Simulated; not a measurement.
Entries from a set of simulations; values are calculated unless marked as measured.

### SiC(10-10)/MgS(100) interface (76 atoms): repeated cells from small to large

The cell holds 76 atoms: 24 Si, 24 C, 14 Mg and 14 S. Cell: a = 11.823 Å, b = 7.958 Å, c = 10.748 Å, α = 90.0°, β = 90.0°, γ = 98.0°. It derives from SiC and MgS. wurtzite SiC(10-10), 2 repeat layers, 6 surface cells, strained -0.00 and +0.00 %; rock-salt MgS(100), 2 layers, 7 cells, +1.68 and -3.21 %; outer planes 2.43 A apart and 2.15 A at the second interface of the periodic stack; not relaxed, displaced by a Gaussian of 0.02 A. Regions: SiC, 48 atoms (24 Si and 24 C); MgS, 28 atoms (14 Mg and 14 S). The structure's axis is c.

| Item | Value |
| --- | --- |
| method | Kohn-Sham DFT, PBE, PAW (set soft_2), plane waves (and 1 further level or step) |
| program | unnamed code |
| settings of one run | cutoff 420 eV, 3×5×3 k-mesh, Fermi-Dirac occupations, smearing width 0.025 eV, threads 4, outputs asked (dos, eigenvalues, forces, populations, stress), repeats 1×1×1, PAW set soft 2 |
| cost | 5 runs, 13 min in all on 4 threads of Arm Neoverse V2, shared host (the runs of this entry) |
| notes | 38 levels are partly filled, by over 2 % (on the run’s k-points): no clear gap opens at this level. Levels of broken or missing bonds inside a gap of the host would look the same. The geometry was built by rule, was displaced at random and isn’t relaxed at this level: its force components are 1.1 eV/Å r.m.s. The host structure and its lattice constant were typed by rule, without a check against the phase diagram. |
| free energy per atom | -800.6795 eV/atom |
| density | 2.904 g/cm³ |
| pressure | 3.44 GPa |
| r.m.s. force component | 1.063 eV/Å |
| wall time of the 5 DFT runs | 13 min |

Repeating the cell at Γ samples more k-points: in plane waves the energy difference from the dense mesh goes from 15.1 meV/atom at 76 atoms to 4.95 at 152, and the force difference from 115 to 63 meV/Å. At equal size the support functions lie 1.3 meV/atom below plane waves, likely because their grid holds more waves than 420 eV; no run tests this.

[Hosts, paths, dates, database ids (printed as entryN), source tags and the programs' standing remarks are cut or masked in the printed files.]
